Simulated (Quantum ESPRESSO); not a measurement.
# Ag (Silver): phonons and their coupling to the electrons, part 2 of 3

How strong is the electron-phonon coupling in Ag (Silver)?

Quantum ESPRESSO 7.5; DFT PBE, scalar-relativistic, plane waves, PseudoDojo norm-conserving pseudopotentials.

So far. Step 2 (A first look): No gap opens on this mesh, so smearing is kept; the start stands at 5.1 GPa. Step 4 (Ground state): The cell stands at -0.17 GPa, close enough for phonons. The relaxed cell has a = 4.149 Å (conventional setting).

### Step 7. Phonons on a q mesh

Linear response treats each wavevector in the unit cell, with no supercell; the 4×4×4 mesh fixes the range of the force constants to be had. The change of the potential is kept for the electron-phonon matrix elements.

File ph.in:

```
phonons
&inputph
   prefix = 'x'
   outdir = './tmp'
   fildyn = 'x.dyn'
   tr2_ph = 1.0d-18
   alpha_mix(1) = 0.4
   nmix_ph = 8
   ldisp = .true.
   nq1 = 4
   nq2 = 4
   nq3 = 4
   electron_phonon = 'interpolated'
   fildvscf = 'dvscf'
   el_ph_sigma = 0.005
   el_ph_nsigma = 10
/
```

Launch:

```sh
$ OMP_NUM_THREADS=1 mpirun -n 4 ph.x -nk 4 -in ph.in > ph.out
```

The log of the run:

```text
[banners, grids, parts of the stress and lines that vanish by symmetry left out]
[banner, memory and clock lines left out]
Program PHONON v.7.5

     ./tmp/x.save/

     IMPORTANT: XC functional enforced from input :
     Exchange-correlation= PBE
                           (   1   4   3   4   0   0   0)
     Any further DFT definition will be discarded
     Please, verify this is what you really want

     G-vector sticks info

     Reading collected, re-writing distributed wavefunctions in ./tmp/

     Dynamical matrices for ( 4, 4, 4)  uniform grid of q-points
     (   8 q-points):
       N         xq(1)         xq(2)         xq(3)
       1   0.000000000   0.000000000   0.000000000
       2   0.176776695   0.176776695  -0.176776695
[...]
Number and degeneracy of irreps per q-point
       N         xq(1)         xq(2)         xq(3)   N irreps
       1   0.000000000   0.000000000   0.000000000       1
        3
       2   0.176776695   0.176776695  -0.176776695       2
        1   2
[...]
1   2
[...]
1   2
[...]
No degeneracy
[...]
No degeneracy
       7  -0.707106781   0.000000000   0.000000000       2
        1   2
       8  -0.707106781   0.353553391   0.000000000       2
        1   2

     Saving dvscf to file. Distribute only q points, not irreducible representations.

     Calculation of q =    0.0000000   0.0000000   0.0000000

     phonons

     bravais-lattice index     =            0
     lattice parameter (alat)  =       5.5434  a.u.
     unit-cell volume          =     120.4541 (a.u.)^3
     number of atoms/cell      =            1
     number of atomic types    =            1
     kinetic-energy cut-off    =      82.0000  Ry
     charge density cut-off    =     328.0000  Ry
     convergence threshold     =      1.0E-18
     beta                      =       0.4000
     number of iterations used =            8
     Exchange-correlation= PBE
                           (   1   4   3   4   0   0   0)

     celldm(1)=    5.54343  celldm(2)=    0.00000  celldm(3)=    0.00000
     celldm(4)=    0.00000  celldm(5)=    0.00000  celldm(6)=    0.00000

     crystal axes: (cart. coord. in units of alat)
               a(1) = (  0.0000  0.7071  0.7071 )
               a(2) = (  0.7071  0.0000  0.7071 )
               a(3) = (  0.7071  0.7071  0.0000 )

     reciprocal axes: (cart. coord. in units 2 pi/alat)
               b(1) = ( -0.7071  0.7071  0.7071 )
               b(2) = (  0.7071 -0.7071  0.7071 )
               b(3) = (  0.7071  0.7071 -0.7071 )

     Atoms inside the unit cell:

     Cartesian axes

     site n.  atom      mass           positions (alat units)
        1  Ag    107.8682   tau(    1) = (    0.00000    0.00000    0.00000  )

     Computing dynamical matrix for
                    q = (   0.0000000   0.0000000   0.0000000 )

     49 Sym.Ops. (with q -> -q+G )

     G cutoff =  255.3124  (  12039 G-vectors)     FFT grid: ( 32, 32, 32)

     number of k points=   145  Marzari-Vanderbilt smearing, width (Ry)=  0.0200

     PseudoPot. # 1 for Ag read from file:
     ./pseudo/Ag.upf
     Pseudo is Norm-conserving + core correction, Zval = 19.0

     Mode symmetry, O_h (m-3m)  point group:

     Atomic displacements:
     There are    1 irreducible representations

     Representation     1      3 modes -  To be done

     Alpha used in Ewald sum =   2.8000

     Representation #   1 modes #   1   2   3

     Self-consistent Calculation
      iter #   1   av.it.:   8.6
      thresh= 1.000E-02 alpha_mix =  0.400 |ddv_scf|^2 =  1.810E-05
      iter #   2   av.it.:  11.0
      thresh= 4.255E-04 alpha_mix =  0.400 |ddv_scf|^2 =  1.873E-06
[...]
End of self-consistent calculation

     Convergence has been achieved

     Number of q in the star =    1
     List of q in the star:
[...]
Diagonalizing the dynamical matrix

     q = (    0.000000000   0.000000000   0.000000000 )

 **************************************************************************
     freq (    1) =      -0.038067 [THz] =      -1.269770 [cm-1]
     freq (    2) =      -0.038067 [THz] =      -1.269770 [cm-1]
     freq (    3) =      -0.038067 [THz] =      -1.269770 [cm-1]
 **************************************************************************

     Mode symmetry, O_h (m-3m)  point group:

     freq (   1-   3) =         -1.3  [cm-1]   --> T_1u G_15  G_4- I
     Electron-phonon interaction  ...

     [... narrower broadenings left out ...]
     Gaussian Broadening:   0.020 Ry, ngauss=   0
     DOS =  1.869048 states/spin/Ry/Unit Cell at Ef= 16.453600 eV
     lambda(    1)=  0.0000   gamma=    0.00 GHz
     lambda(    2)=  0.0000   gamma=    0.00 GHz
     lambda(    3)=  0.0000   gamma=    0.00 GHz
     [... wider broadenings left out ...]

     Number of q in the star =    1
     List of q in the star:
[...]
Calculation of q =    0.1767767   0.1767767  -0.1767767
     [... set-up and bands at k+q left out ...]

     Mode symmetry, C_3v (3m)   point group:

     Atomic displacements:
     There are    2 irreducible representations

     Representation     1      1 modes -  To be done

[...]
Message from routine init_vloc:
     Interpolation table for Vloc re-allocated

     Alpha used in Ewald sum =   2.8000

     Representation #   1 mode #   1

     Self-consistent Calculation

[...]
[... iterations left out ...]
[...]
End of self-consistent calculation

     Convergence has been achieved

     Representation #   2 modes #   2   3

[...]
[... iterations left out ...]
[...]
Convergence has been achieved

[...]
Diagonalizing the dynamical matrix

     q = (    0.176776695   0.176776695  -0.176776695 )

[...]
freq (    1) =       1.459939 [THz] =      48.698335 [cm-1]
     freq (    2) =       1.459939 [THz] =      48.698335 [cm-1]
     freq (    3) =       3.431535 [THz] =     114.463693 [cm-1]
[...]
Mode symmetry, C_3v (3m)   point group:

     freq (   1-   2) =         48.7  [cm-1]   --> E    L_3
     freq (   3-   3) =        114.5  [cm-1]   --> A_1  L_1
     Electron-phonon interaction  ...

     [... narrower broadenings left out ...]
     Gaussian Broadening:   0.020 Ry, ngauss=   0
     DOS =  1.869048 states/spin/Ry/Unit Cell at Ef= 16.453600 eV
     lambda(    1)=  0.0618   gamma=    0.24 GHz
     lambda(    2)=  0.0598   gamma=    0.23 GHz
     lambda(    3)=  0.0449   gamma=    0.94 GHz
     [... wider broadenings left out ...]

[...]
[... set-up and bands at k+q left out ...]

     Mode symmetry, D_3d (-3m)  point group:

[...]
Representation #   1 mode #   1

[...]
Convergence has been achieved

     Representation #   2 modes #   2   3

[...]
Convergence has been achieved

[...]
q = (   -0.353553391  -0.353553391   0.353553391 )

[...]
freq (    1) =       2.115029 [THz] =      70.549786 [cm-1]
     freq (    2) =       2.115029 [THz] =      70.549786 [cm-1]
     freq (    3) =       4.726883 [THz] =     157.671841 [cm-1]
[...]
Mode symmetry, D_3d (-3m)  point group:

     freq (   1-   2) =         70.5  [cm-1]   --> E_u  L_3'
     freq (   3-   3) =        157.7  [cm-1]   --> A_2u L_2'
[...]
lambda(    1)=  0.0185   gamma=    0.15 GHz
     lambda(    2)=  0.0167   gamma=    0.13 GHz
     lambda(    3)=  0.0329   gamma=    1.31 GHz
[...]
Mode symmetry, C_4v (4mm)  point group:

[...]
Convergence has been achieved

     Representation #   2 modes #   2   3

[...]
Convergence has been achieved

[...]
q = (    0.353553391   0.000000000   0.000000000 )

[...]
freq (    1) =       2.211781 [THz] =      73.777073 [cm-1]
     freq (    2) =       2.211781 [THz] =      73.777073 [cm-1]
     freq (    3) =       3.475303 [THz] =     115.923616 [cm-1]
[...]
Mode symmetry, C_4v (4mm)  point group:

     freq (   1-   2) =         73.8  [cm-1]   --> E    G_5 D_5
     freq (   3-   3) =        115.9  [cm-1]   --> A_1  G_1 D_1
[...]
lambda(    1)=  0.0308   gamma=    0.27 GHz
     lambda(    2)=  0.0308   gamma=    0.27 GHz
     lambda(    3)=  0.0748   gamma=    1.61 GHz
[...]
Mode symmetry, C_s (m)     point group:

[...]
Convergence has been achieved

[...]
Convergence has been achieved

[...]
Convergence has been achieved

[...]
q = (   -0.176776695  -0.530330086   0.530330086 )

[...]
freq (    1) =       2.643667 [THz] =      88.183247 [cm-1]
     freq (    2) =       3.072833 [THz] =     102.498684 [cm-1]
     freq (    3) =       4.370229 [THz] =     145.775140 [cm-1]
[...]
Mode symmetry, C_s (m)     point group:

     freq (   1-   1) =         88.2  [cm-1]   --> A''
     freq (   2-   2) =        102.5  [cm-1]   --> A'
     freq (   3-   3) =        145.8  [cm-1]   --> A'
[...]
lambda(    1)=  0.0473   gamma=    0.59 GHz
     lambda(    2)=  0.0714   gamma=    1.20 GHz
     lambda(    3)=  0.0342   gamma=    1.17 GHz
[...]
Mode symmetry, C_2v (mm2)  point group:

[...]
Convergence has been achieved

[...]
Convergence has been achieved

[...]
Convergence has been achieved

[...]
q = (    0.000000000  -0.353553391   0.353553391 )

[...]
freq (    1) =       2.080787 [THz] =      69.407595 [cm-1]
     freq (    2) =       3.102271 [THz] =     103.480620 [cm-1]
     freq (    3) =       4.109669 [THz] =     137.083796 [cm-1]
[...]
Mode symmetry, C_2v (mm2)  point group:

     freq (   1-   1) =         69.4  [cm-1]   --> B_1  D_3  S_3
     freq (   2-   2) =        103.5  [cm-1]   --> B_2  D_4  S_4
     freq (   3-   3) =        137.1  [cm-1]   --> A_1  D_1  S_1
[...]
lambda(    1)=  0.0229   gamma=    0.18 GHz
     lambda(    2)=  0.0464   gamma=    0.80 GHz
     lambda(    3)=  0.0530   gamma=    1.60 GHz
[...]
Calculation of q =   -0.7071068   0.0000000   0.0000000
     [... set-up and bands at k+q left out ...]

     Mode symmetry, D_4h(4/mmm) point group:

     Atomic displacements:
     There are    2 irreducible representations

[...]
Alpha used in Ewald sum =   2.8000

     Representation #   1 mode #   1

[...]
Convergence has been achieved

     Representation #   2 modes #   2   3

[...]
Convergence has been achieved

[...]
Diagonalizing the dynamical matrix

     q = (   -0.707106781   0.000000000   0.000000000 )

[...]
freq (    1) =       3.149307 [THz] =     105.049578 [cm-1]
     freq (    2) =       3.149307 [THz] =     105.049578 [cm-1]
     freq (    3) =       4.675082 [THz] =     155.943963 [cm-1]
[...]
Mode symmetry, D_4h(4/mmm) point group:

     freq (   1-   2) =        105.0  [cm-1]   --> E_u  X_5' M_5'
     freq (   3-   3) =        155.9  [cm-1]   --> A_2u X_4' M_4'
     Electron-phonon interaction  ...

     [... narrower broadenings left out ...]
     Gaussian Broadening:   0.020 Ry, ngauss=   0
     DOS =  1.869048 states/spin/Ry/Unit Cell at Ef= 16.453600 eV
     lambda(    1)=  0.0066   gamma=    0.12 GHz
     lambda(    2)=  0.0086   gamma=    0.15 GHz
     lambda(    3)=  0.0327   gamma=    1.27 GHz
     [... wider broadenings left out ...]

[...]
Calculation of q =   -0.7071068   0.3535534   0.0000000
     [... set-up and bands at k+q left out ...]

     Mode symmetry, D_2d (-42m) point group:

     Atomic displacements:
     There are    2 irreducible representations

     Representation     1      1 modes -  To be done

     Representation     2      2 modes -  To be done

     Alpha used in Ewald sum =   2.8000

     Representation #   1 mode #   1

     Self-consistent Calculation

[...]
[... iterations left out ...]
[...]
End of self-consistent calculation

     Convergence has been achieved

     Representation #   2 modes #   2   3

     Self-consistent Calculation

      iter #   1   av.it.:   9.3
      thresh= 1.000E-02 alpha_mix =  0.400 |ddv_scf|^2 =  2.091E-04

      [... iterations left out ...]
      iter #  10   av.it.:  12.9
      thresh= 9.077E-10 alpha_mix =  0.400 |ddv_scf|^2 =  9.912E-19

     End of self-consistent calculation

     Convergence has been achieved

     Number of q in the star =    6
     List of q in the star:
[...]
Diagonalizing the dynamical matrix

     q = (   -0.707106781   0.353553391   0.000000000 )

 **************************************************************************
     freq (    1) =       3.004264 [THz] =     100.211456 [cm-1]
     freq (    2) =       3.879899 [THz] =     129.419505 [cm-1]
     freq (    3) =       3.879899 [THz] =     129.419505 [cm-1]
 **************************************************************************

     Mode symmetry, D_2d (-42m) point group:

     freq (   1-   1) =        100.2  [cm-1]   --> B_2  X_3  W_2
     freq (   2-   3) =        129.4  [cm-1]   --> E    X_5  W_3
     Electron-phonon interaction  ...

     [... narrower broadenings left out ...]
     Gaussian Broadening:   0.020 Ry, ngauss=   0
     DOS =  1.869048 states/spin/Ry/Unit Cell at Ef= 16.453600 eV
     lambda(    1)=  0.1192   gamma=    1.92 GHz
     lambda(    2)=  0.0566   gamma=    1.52 GHz
     lambda(    3)=  0.0562   gamma=    1.51 GHz
     [... wider broadenings left out ...]

     Number of q in the star =    6
     List of q in the star:
[...]
5   0.353553391   0.000000000  -0.707106781
          6  -0.353553391   0.000000000   0.707106781


[key lines of the parts left out:]
the Fermi energy is    16.3726 ev
```

Wall time 67 min (4 MPI ranks of Arm Neoverse V1, shared host); 4.5 h of CPU time.

Read from the output:

```
largest acoustic frequency at the zone centre before the sum rule  : -1.27 cm⁻¹
lowest mode on the q mesh (acoustic ones at the zone centre apart) : 48.7 cm⁻¹
```

Frequencies (cm⁻¹) at each irreducible wavevector; negative means imaginary. Frequencies by wavevector:

```
  q (fractions)  star  mode 1  mode 2  mode 3
          0 0 0     1   -1.27   -1.27   -1.27
       0 0 0.25     8    48.7    48.7   114.5
       0 0 -0.5     4   70.55   70.55   157.7
    0 0.25 0.25     6   73.78   73.78   115.9
    0 0.25 -0.5    24   88.18   102.5   145.8
   0 0.25 -0.25    12   69.41   103.5   137.1
    0 -0.5 -0.5     3     105     105   155.9
0.25 -0.5 -0.25     6   100.2   129.4   129.4
```

Couplings of single modes at a Gaussian broadening of 0.02 Ry, as ph.x prints them; it sets λ to zero for modes under 20 cm⁻¹. Mode couplings:

```
  q (fractions)  mode  frequency (cm⁻¹)       λ  linewidth γ (GHz)
       0 0 0.25     1              48.7  0.0618               0.24
       0 0 0.25     2              48.7  0.0598               0.23
       0 0 0.25     3             114.5  0.0449               0.94
       0 0 -0.5     1             70.55  0.0185               0.15
       0 0 -0.5     2             70.55  0.0167               0.13
       0 0 -0.5     3             157.7  0.0329               1.31
    0 0.25 0.25     1             73.78  0.0308               0.27
    0 0.25 0.25     2             73.78  0.0308               0.27
    0 0.25 0.25     3             115.9  0.0748               1.61
    0 0.25 -0.5     1             88.18  0.0473               0.59
    0 0.25 -0.5     2             102.5  0.0714                1.2
    0 0.25 -0.5     3             145.8  0.0342               1.17
   0 0.25 -0.25     1             69.41  0.0229               0.18
   0 0.25 -0.25     2             103.5  0.0464                0.8
   0 0.25 -0.25     3             137.1   0.053                1.6
    0 -0.5 -0.5     1               105  0.0066               0.12
    0 -0.5 -0.5     2               105  0.0086               0.15
    0 -0.5 -0.5     3             155.9  0.0327               1.27
0.25 -0.5 -0.25     1             100.2  0.1192               1.92
0.25 -0.5 -0.25     2             129.4  0.0566               1.52
0.25 -0.5 -0.25     3             129.4  0.0562               1.51
```

The acoustic modes at Γ come out as far as 1.3 cm⁻¹ from zero, where they should vanish, a small numerical error.

### Step 8. Force constants in real space

The dynamical matrices of the mesh are Fourier-transformed to force constants in real space.

File q2r.in:

```
&input
   fildyn = 'x.dyn'
   zasr = 'crystal'
   flfrc = 'x.fc'
   la2F = .true.
/
```

Launch:

```sh
$ q2r.x < q2r.in > q2r.out
```

The log of the run:

```text
[banners, grids, parts of the stress and lines that vanish by symmetry left out]
[banner, memory and clock lines left out]
Program Q2R v.7.5

  reading grid info from file x.dyn0

  reading force constants from file x.dyn1
  Dielectric Tensor not found
  nqs=            1
 q=   0.00000000  0.00000000  0.00000000
  reading force constants from file x.dyn2
  nqs=            8
 q=   0.17677670  0.17677670 -0.17677670
[...]
reading force constants from file x.dyn7
  nqs=            3
[...]
reading force constants from file x.dyn8
  nqs=            6
[...]
q=   0.35355339 -0.00000000 -0.70710678
 q=  -0.35355339 -0.00000000  0.70710678

      q-space grid ok, #points =   64

      fft-check success (sum of imaginary terms < 10^-12)

   Preparing gamma for a2F

 Broadening =      0.005
      q-space grid ok, #points =   64

      fft-check success (sum of imaginary terms < 10^-12)

 Broadening =      0.010
[...]
Broadening =      0.045
      q-space grid ok, #points =   64

      fft-check success (sum of imaginary terms < 10^-12)

 Broadening =      0.050
      q-space grid ok, #points =   64

      fft-check success (sum of imaginary terms < 10^-12)
```

Elapsed: 0.5 s, on 1 thread.

[end of part 2 of 3]

[Host names and launcher messages were left out of these logs when they were recorded.]

[Logs are printed without paths, hosts, clocks, repeated set-up lines and the standing remarks that a program may print on its own settings, such as how far it seeks lower states.]

[Hosts, paths, dates, database ids (printed as entryN), source tags and the programs' standing remarks are cut or masked in the printed files.]
